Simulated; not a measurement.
# Fe(100) + 1 ML O (top) / vacuum / Fe(100): current against voltage, part 3 of 3

Aim: the current through Fe(100) + 1 ML O (top) / vacuum / Fe(100) against voltage, with the density solved under bias.

unnamed code; plane-wave DFT, PBE, PAW files, collinear spin; relaxation of a short slab with its outermost layers held (the session's first sound run).

So far. Step 2 (Relaxation of a short slab): The largest force component on a free atom ends at 0.0034 eV/Å, under the tolerance of 0.03, after 7 steps.

### Step 3. Current against voltage (continued)

Level of this step: plane-wave DFT, PBE, PAW files, collinear spin; density and current solved under bias between two reservoirs (Landauer), middle relaxed in a short slab, bulk layers laid on.

The open channels of the leads at 0 V, zone mean by energy, zero at the Fermi level:

```
energy (eV)  channels left up  channels_left down  channels right up  channels_right down
     -0.288              2.21                1.24               2.17                 1.28
     -0.252              2.30                1.09               2.30                 1.07
     -0.216              2.17                1.01               2.17                 1.01
     -0.180              2.11                1.01               2.11                 1.01
     -0.144              2.13                1.03               2.13                 1.03
     -0.108              2.01               0.969               2.01                0.949
     -0.072              1.99               0.949               1.99                0.949
     -0.036              2.01               0.949               2.01                0.949
      0.000              1.97               0.990               1.97                0.990
      0.036              1.85               0.949               1.85                0.949
      0.072              1.77               0.898               1.77                0.898
      0.108              1.59               0.806               1.59                0.806
      0.144              1.34               0.765               1.34                0.765
      0.180              1.26               0.827               1.26                0.806
      0.216              1.22               0.847               1.20                0.847
      0.252              1.20               0.827               1.20                0.847
      0.288              1.06               0.888               1.06                0.888
```

Table of Hartree potential energy less that at 0 V, planar mean by z:

```csv
z (Å),0.5 V (eV),-0.5 V (eV),1 V (eV),-1 V (eV)
0.0,-0.00817,0.00838,-0.0160,0.017
2.5,0.111,-0.111,0.223,-0.221
5.0,0.222,-0.223,0.444,-0.444
7.5,0.242,-0.242,0.483,-0.484
10.0,0.242,-0.242,0.483,-0.484
12.5,0.242,-0.242,0.483,-0.484
15.0,0.241,-0.241,0.483,-0.483
17.5,0.241,-0.242,0.481,-0.483
20.0,0.241,-0.242,0.483,-0.483
22.5,0.242,-0.241,0.483,-0.483
25.0,0.242,-0.242,0.483,-0.484
27.5,0.243,-0.242,0.485,-0.485
30.0,0.230,-0.230,0.460,-0.461
32.5,-0.0777,0.0796,-0.152,0.162
35.0,-0.260,0.260,-0.521,0.519
37.5,-0.258,0.258,-0.516,0.515
40.0,-0.258,0.258,-0.517,0.516
42.5,-0.258,0.258,-0.517,0.515
45.0,-0.258,0.257,-0.516,0.514
47.5,-0.258,0.258,-0.516,0.516
50.0,-0.258,0.258,-0.517,0.516
52.5,-0.258,0.258,-0.517,0.516
55.0,-0.258,0.259,-0.518,0.517
57.5,-0.220,0.220,-0.438,0.439
60.0,-0.104,0.104,-0.206,0.208
```

Spin density in the ca plane at fractional y = 0.000, with atoms of Fe and O within 0.2 Å of it.

Ten even steps from '0' (-0.1 e/Å³) to '9' (6.1 e/Å³), each cell a mean:
```
00025300000252000002300000000000000014620000
00001000000010000000100000000000000001100000
00000000000000000000000000000000000000000000
00000000000000000000000000000000000000000000
00000000000000000000000000000000000000000000
00000000000000000000000000000000000000000000
00013100000131000001200000000000000002310000
00038410000484000003400000000000000016930000
```
Columns run along c (16.0 Å, from fractional 0.34 to 0.60 of the cell), rows up along a (2.9 Å). Atoms in or near the plane, at fractional coordinates: Fe at (0.37, 0.00), Fe at (0.41, 0.00), Fe at (0.46, 0.00), O at (0.48, 0.00), Fe at (0.56, 0.00).

ELF in the ca plane at fractional y = 0.000, with atoms of Fe and O within 0.2 Å of it. It is the smooth field of the valence electrons, not physical close to the nuclei.

Ten even steps from '0' (0.00) to '9' (0.85), each cell a mean:
```
32268732322786223147845879962000011247852331
43234323432343234223424899841000011124422442
44321234443212344432112455310000011111223443
34433344344333443444211000000000011223344434
44432234444222344443211222100000011222234444
43222223432222244322213788630000011112223443
42256522422565234136635899962000011136642332
32379832323897323149955759972000011258962221
```
Columns run along c (16.0 Å, from fractional 0.34 to 0.60 of the cell), rows up along a (2.9 Å). Atoms in or near the plane, at fractional coordinates: Fe at (0.37, 0.00), Fe at (0.41, 0.00), Fe at (0.46, 0.00), O at (0.48, 0.00), Fe at (0.56, 0.00).

Electrostatic potential energy in the ca plane at fractional y = 0.000, with atoms of Fe and O within 0.2 Å of it. With pseudopotentials it is smooth inside the atoms' cores, unlike the true potential.

Ten even steps from '0' (-45 eV) to '9' (18 eV), each cell a mean:
```
98510158985101589730025213899999999730026897
99753478997434799863358768999999999863358998
99887889998878899987789999999999999987789999
99999999999999999999999999999999999999999999
99988899999888999998899999999999999988889999
99865689998656899876578889999999999876578998
98621268986212689841137435999999999841137997
98500048984000488720014102899999998730016886
```
Columns run along c (16.0 Å, from fractional 0.34 to 0.60 of the cell; values clipped at the 3rd and 97th percentile), rows up along a (2.9 Å). Atoms in or near the plane, at fractional coordinates: Fe at (0.37, 0.00), Fe at (0.41, 0.00), Fe at (0.46, 0.00), O at (0.48, 0.00), Fe at (0.56, 0.00).

The biased cycles converged, and the potential of a lead differs from one period to the next by at most 46 meV, within some hundredths of an eV as wanted.

By hand: at 1 V the transmission averages 0.00155 per spin between −V/2 and V/2, so I ≈ G0 T V = 7.748×10⁻⁵ S × 0.00155 × 1 V = 1.2e-7 A, against 1.3e-7 A from the program's sum.

### Step 4. Differences of the sweep

This step: plane-wave DFT, PBE, PAW files, collinear spin; density and current solved under bias between two reservoirs (Landauer), differences of the sweep.

Table of dI/dV by differences by bias:

```csv
bias (V),dI/dV by differences (G0 a cell)
-0.750,7.9e-4
-0.250,0.00302
0.250,0.00214
0.750,0.00111
```

Rectification, by row:

```
|V| (V)  I(+V) / |I(-V)|
    0.5           0.7091
      1           0.8546
```

### Step 5. Summary of results

| Item | Value |
| --- | --- |
| conductance at 0 V | 3.4e12 S/m² |
| current density at -1 V | -1.80e12 A/m² |
| current density at -0.5 V | -1.42e12 A/m² |
| current density at 0.5 V | 1.01e12 A/m² |
| current density at 1 V | 1.54e12 A/m² |
| voltage drop at 1 V | 0.999 V |

**Reading.** The junction passes 1.5e12 A/m² at 1 V and has a conductance of 3.4e12 S/m² at 0 V. With 0.0036 G0 per surface cell the junction is in the tunnelling regime. 99.9 % of the bias falls between the cuts in the two leads at 1 V, the rest at the reservoirs. From 0.5 to 1 V in size, I/V changes by a factor of 0.76 on the positive branch (sublinear) and 0.63 on the negative one (sublinear). The conductance at 0 V is 1.7 times I/V at 0.5 V: the 0 V transmission averaged over ±0.25 eV is 0.0040; the step from there to 0.0021 is the change of the transmission under bias. At ±1 V the current is 1.2 times larger when the upper lead has the higher Fermi level, and the half mesh gives the same sense (1.1). The program's estimate of what unresolved edges and levels may hide is 0.47 times the current at worst; it passes a fifth at -0.5 and -1 V, so those currents, and ratios taken from them, are uncertain by as much. On every other k-point the current differs by up to 12 % (at -1 V), so the mesh isn't converged. After relaxation the O layer stands 1.6 Å over the lower face and 5.0 Å under the upper one. A full monolayer in a 1×1 cell is an idealisation; many of these adsorbates order at lower coverage. One magnetic start was tried, and the two spins conduct in parallel without mixing.

Wall times in the study that this comes from, which may hold more runs than are used here (PBE, spin-polarised, cutoff 420 eV), all on 4 threads of Arm Neoverse V2, shared host:

| run | formula | atoms | k-mesh | wall time |
| --- | --- | --- | --- | --- |
| relaxation of atoms | Fe8O | 9 | 9×9×1 | 2.4 min |
| SCF and current under bias | Fe31O | 32 | 7×7×1 | 74 min |

[Logs are printed without paths, hosts, clocks, repeated set-up lines and the standing remarks that a program may print on its own settings, such as how far it seeks lower states.]

[Hosts, paths, dates, database ids (printed as entryN), source tags and the programs' standing remarks are cut or masked in the printed files.]
